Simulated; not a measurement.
**What other settings do to the phonons of MoSeS monolayer, Janus**

Which inputs matter for the phonons of MoSeS monolayer, Janus, and which break the run?

Method: DFT PBEsol, scalar-relativistic, plane waves, PAW; PAW set soft_1.

Report form: the programs' logs are mostly left out.

## Step 1: Set-up

The cell holds 3 atoms: 1 Mo, 1 S and 1 Se. Its edges and angles: a = 3.203 Å, b = 3.203 Å, c = 30.400 Å, α = 90.0°, β = 90.0°, γ = 120.0°. It derives from MoSeS. Vacuum lies along c.

## Step 2: Modes at Γ

The cell comes from relaxations at this level that are not shown. The zone centre comes first: it holds the modes that light can see, as far as symmetry allows. The response to a homogeneous field gives the Born charges and the dielectric tensor, and its change with displacement the Raman tensors.

Input file input.yaml:

```yaml
crystal:
  lattice:
    - [3.2031080927, 0.0, 0.0]
    - [-1.6015540463, 2.7739729793, 0.0]
    - [0.0, 0.0, 30.4]
  atoms:
    - { symbol: Mo, position: [0.3333333333, 0.6666666667, 0.3297455868] }
    - { symbol: S, position: [0.6666666667, 0.3333333333, 0.3798939077] }
    - { symbol: Se, position: [0.6666666667, 0.3333333333, 0.2739131371] }
  periodic: [true, true, false]
kpoints:
  mp_grid: { grid: [12, 12, 1] }
hamiltonian:
  xc: pbesol
  pseudopotentials: { kind: paw, paw: { folder: soft_1 }, xc_functional: pbe }
scf:
  occupations: { method: fixed }
output:
  eigenvalues: true
phonons:
  method: dfpt
  dielectric: true
  raman: true
```

On the command line:

```
$ dft run input.yaml --threads 8 --pin off --max-ram 16384MiB --backend cpu --events-out ev --progress --plain --runs-dir out
```

The job ended after 7.1 min (8 threads of Arm Neoverse V1, shared host; peak memory 4.4 GiB; 54 min of CPU time).

This step gave:

* gap on the k-mesh: 1.701 eV
* sum-rule residual before enforcement: 8.07e-5 eV/Å²
* miss of the charge sum rule: 0.001520 e
* estimated error of the dielectric tensor: 0.01583
* estimated error of the Born charges: 0.01728 e
* point group: 3m
* area per atom: 2.962 Å²
* highest optical mode at the zone centre (no LO-TO term): 442.1 cm⁻¹
* lowest optical zone-centre mode: 207.0 cm⁻¹
* largest Born charge (third of the trace): -1.046 e

Without the LO-TO term. Patterns of degenerate modes are one choice out of their space. Modes at Γ, with each element's share of the kinetic energy:

```
mode  frequency (cm⁻¹)  symmetry  Mo %  S %  Se %
   1               0.0  acoustic    46   15    38
   2               0.0  acoustic    46   15    38
   3               0.0  acoustic    46   15    38
   4             207.0         E    15   27    58
   5             207.0         E    15   27    58
   6             291.0        A1    20   20    60
   7             354.8         E    39   57     4
   8             354.8         E    39   57     4
   9             442.1        A1    34   65     2
```

Displacements in mode 4 (207.0 cm⁻¹), the largest set to 1:
```
Mo1 -0.01 -0.43  0.00
S2  -0.01 -1.00  0.00
Se3  0.01  0.92  0.00
```

Displacements in mode 9 (442.1 cm⁻¹), the largest set to 1:
```
Mo1  0.00  0.00 -0.42
S2   0.00  0.00  1.00
Se3  0.00  0.00  0.10
```

Before it was imposed, the acoustic sum rule was missed by 8.1e-5 eV/Å² and the charge sum rule by 0.0015 e. Small misses are needed for a sound result but don't prove that mesh and cutoff are converged. The lowest optical mode is real, 207 cm⁻¹.

## Step 3: Response at finite wavevector

Stability and thermal properties need the whole zone. Linear response on a 6×6×1 q mesh gives force constants as far as a supercell of that size would, and the tensors from the zone-centre run are typed in so that the long-range dipole term is interpolated apart.

input.yaml, the sections that differ from step 2:

```yaml
phonons:
  method: dfpt
  qmesh: [6, 6, 1]
  temperatures: { t_max: 1000, t_step: 50 }
  qpath:
    path:
      - [0.0, 0.0, 0.0]
      - [0.5, 0.0, 0.0]
      - [0.33333333, 0.33333333, 0.0]
      - [0.0, 0.0, 0.0]
    npoints: 10
  isolated: true
  non_analytic_term:
    high_frequency_dielectric_tensor: [[4.0454, 0.0, 0.0], [0.0, 4.0454, 0.0], [0.0, 0.0, 1.1756]]
    born_effective_charges:
      - { species: Mo, tensor: [[-1.5237, 0.0, 0.0], [0.0, -1.5237, 0.0], [0.0, 0.0, -0.0891]] }
      - { species: S, tensor: [[0.5017, 0.0, 0.0], [0.0, 0.5017, 0.0], [0.0, 0.0, 0.0392]] }
      - { species: Se, tensor: [[1.0221, 0.0, 0.0], [0.0, 1.0221, 0.0], [0.0, 0.0, 0.0499]] }
    source: "zone-centre run at this cell"
# crystal, kpoints, hamiltonian, scf, output: as in step 2
```

Run time: 7.1 min. Hardware: 8 threads; peak memory 2.4 GiB.

This step gave:

* sum-rule residual before enforcement: 2.20e-5 eV/Å²
* lowest frequency on the path: 0 cm⁻¹
* highest frequency on the path or at a solved wavevector: 442.1 cm⁻¹
* mean frequency: 247.3 cm⁻¹
* lowest mode on the q mesh (acoustic modes at Γ apart): 39.71 cm⁻¹
* zero-point energy per atom: 45.98 meV
* heat capacity at 300 K: 21.88 J/(mol atoms K)
* vibrational entropy at 300 K: 25.35 J/(mol atoms K)
* edges of the widest gap between branches, on path and mesh: 291, 342.2 cm⁻¹

Frequencies (cm⁻¹) solved at each irreducible wavevector; negative means imaginary. Frequencies by wavevector, by row:

```
q in reciprocal lattice units  star  mode 1  mode 2  mode 3  mode 4  mode 5  mode 6  mode 7  mode 8  mode 9
                        0 0 0     1       0       0       0     207     207     291   354.8   354.8   442.1
                   0 0.1667 0     6    39.7    68.1     108   213.8   228.5   282.4   353.2   359.1   423.4
                   0 0.3333 0     6   109.6   111.8     172   226.3   246.5     277   346.3   358.1   391.8
                     0 -0.5 0     3   124.6   146.8   183.2   232.3   246.4   281.2   342.2   354.1   381.7
              0.1667 0.1667 0     6    89.2   116.5   152.3   227.7   244.1   273.2   350.2   359.6   397.3
              0.1667 0.3333 0    12   135.4   146.5   171.5   237.8   251.5   273.2   349.2   355.5   374.6
              0.3333 0.3333 0     2   148.7   149.9     178   238.7   256.4   273.5   354.3   357.1   358.7
```

Symmetry leaves 7 wavevectors to solve. The lowest mode among them, the acoustic zeros apart, lies at q = (0, 0.167, 0) and is real, 39.7 cm⁻¹.

## Step 4: Test: Anderson mixing at beta 1.5

The change under test: Anderson mixing at beta 1.5. Strong mixing can keep the SCF from settling. Against the base run the input also has no typed dielectric and Born tensors, no q mesh and a cap on SCF iterations.

This step: DFT PBEsol, scalar-relativistic, plane waves, PAW.

input.yaml, the sections that differ from step 3:

```yaml
scf:
  occupations: { method: fixed }
  max_iter: 50
  mixing: { algorithm: anderson, beta: 1.5, ndim: 1, preconditioner: none }
phonons:
  method: dfpt
# crystal, kpoints, hamiltonian, output: as in step 3
```

Elapsed: 0.02 s, on 8 threads; peak memory 0.034 GiB.

The program refused the input before any cycle.

The program's message: “Error: invalid value for `scf.mixing.beta`: must be finite and in (0, 1]; got 1.5”

The fault put into the input: mixing far too strong.

## Step 5: Test: response accuracy low

The change under test: response accuracy low. The key sets when the response loops end. Against the base run the input also has a 2×2×1 q mesh and its own field response in place of the typed tensors.

This step: DFT PBEsol, scalar-relativistic, plane waves, PAW; PAW set soft_1.

input.yaml, the sections that differ from step 4:

```yaml
scf:
  occupations: { method: fixed }
phonons:
  method: dfpt
  dielectric: true
  qmesh: [2, 2, 1]
  temperatures: { t_max: 1000, t_step: 50 }
  qpath:
    path:
      - [0.0, 0.0, 0.0]
      - [0.5, 0.0, 0.0]
      - [0.33333333, 0.33333333, 0.0]
      - [0.0, 0.0, 0.0]
    npoints: 10
  isolated: true
  response_accuracy: low
# crystal, kpoints, hamiltonian, output: as in step 4
```

Run time: 1.7 min. Hardware: 8 threads; peak memory 1.7 GiB.

Numbers from this step:

```
sum-rule residual before enforcement                  : 1.76e-4 eV/Å²
miss of the charge sum rule                           : 0.001263 e
estimated error of the dielectric tensor              : 0.01576
estimated error of the Born charges                   : 0.01715 e
largest Born charge (third of the trace)              : -1.045 e
lowest mode on the q mesh (acoustic modes at Γ apart) : 124.6 cm⁻¹
```

Frequencies (cm⁻¹) solved at each irreducible wavevector; negative means imaginary. Frequencies by wavevector, by row:

```
q in reciprocal lattice units  star  mode 1  mode 2  mode 3  mode 4  mode 5  mode 6  mode 7  mode 8  mode 9
                        0 0 0     1       0       0       0     207     207     291   354.8   354.8   442.1
                     0 -0.5 0     3   124.6   146.8   183.2   232.3   246.4   281.2   342.2   354.1   381.7
```

Without the LO-TO term. Patterns of degenerate modes are one choice out of their space. The modes at Γ (shares of kinetic energy by element, %):

(Unchanged from step 2.)

With response accuracy low the modes at Γ move by less than 0.1 cm⁻¹.

## Step 6: Test: a typed displacement of 0.08 Å

The change under test: a typed displacement of 0.08 Å. A short step drowns in force noise and a long one picks up anharmonic terms. Against the base run the input also has finite displacements, to which this key belongs, in place of linear response, in a 2×2×1 supercell and no typed dielectric and Born tensors.

input.yaml: that of step 5 with these lines changed.

```diff
@@ -20,5 +20,4 @@
 phonons:
-  method: dfpt
-  dielectric: true
-  qmesh: [2, 2, 1]
+  method: fd
+  supercell: [2, 2, 1]
   temperatures: { t_max: 1000, t_step: 50 }
@@ -31,3 +30,2 @@
     npoints: 10
-  isolated: true
-  response_accuracy: low
+  amplitude: 0.08
```

It took 4.4 min on 8 threads; peak memory 3.8 GiB.

Numbers from this step:

```yaml
atoms_in_the_supercell: 12
sum_rule_residual_before_enforcement: 0.008016 eV/Å²
highest_frequency_on_the_path_or_at_a_solved_wavevector: 442.5 cm⁻¹
mean_frequency: 247.4 cm⁻¹
highest_optical_mode_at_the_zone_centre_no_lo_to_term: 442.5 cm⁻¹
lowest_optical_zone_centre_mode: 207 cm⁻¹
```

Without the LO-TO term. Patterns of degenerate modes are one choice out of their space. The modes at Γ (shares of kinetic energy by element, %):

```
mode  frequency (cm⁻¹)  symmetry  Mo %  S %  Se %
   1               0.0  acoustic    46   15    38
   2               0.0  acoustic    46   15    38
   3               0.0  acoustic    46   15    38
   4             207.0         E    15   27    58
   5             207.0         E    15   27    58
   6             291.2        A1    20   20    60
   7             355.2         E    39   57     4
   8             355.2         E    39   57     4
   9             442.5        A1    34   65     2
```

With finite displacements and a typed displacement of 0.08 Å in place of linear response, the modes at Γ move by up to 0.4 cm⁻¹. The program judged the typed step too long and went on with 0.04 Å, as its log says.

## Step 7: What came out

| Quantity | Value |
| --- | --- |
| highest optical mode at the zone centre (no LO-TO term), base | 442 cm⁻¹ |
| lowest optical zone-centre mode, base | 207 cm⁻¹ |
| highest optical mode at the zone centre (no LO-TO term), response accuracy low | 442 cm⁻¹ |
| lowest optical zone-centre mode, response accuracy low | 207 cm⁻¹ |
| highest optical mode at the zone centre (no LO-TO term), a typed displacement of 0.08 Å | 443 cm⁻¹ |
| lowest optical zone-centre mode, a typed displacement of 0.08 Å | 207 cm⁻¹ |

In words: With Anderson mixing at beta 1.5 the run was refused at the start: mixing far too strong. With response accuracy low the modes at Γ move by less than 0.1 cm⁻¹. With finite displacements and a typed displacement of 0.08 Å in place of linear response, the modes at Γ move by up to 0.4 cm⁻¹. The program judged the typed step too long and went on with 0.04 Å, as its log says. In a sheet or slab the interpolated bending branch near Γ is rough, since the rotational sum rule isn't imposed. Dielectric tensors refer to the cell with its vacuum. The program warns that the interpolation holds no quadrupole term, so branches close to Γ can be off in this crystal. The PAW files were made for PBE and serve the other functionals too. The starting cell was built on a prototype and not taken from a measurement. These are harmonic frequencies at zero temperature: anharmonic shifts, linewidths and thermal expansion are left out.

[Logs are printed without paths, hosts, clocks, repeated set-up lines and the standing remarks that a program may print on its own settings, such as how far it seeks lower states.]

[Hosts, paths, dates, database ids (printed as entryN), source tags and the programs' standing remarks are cut or masked in the printed files.]
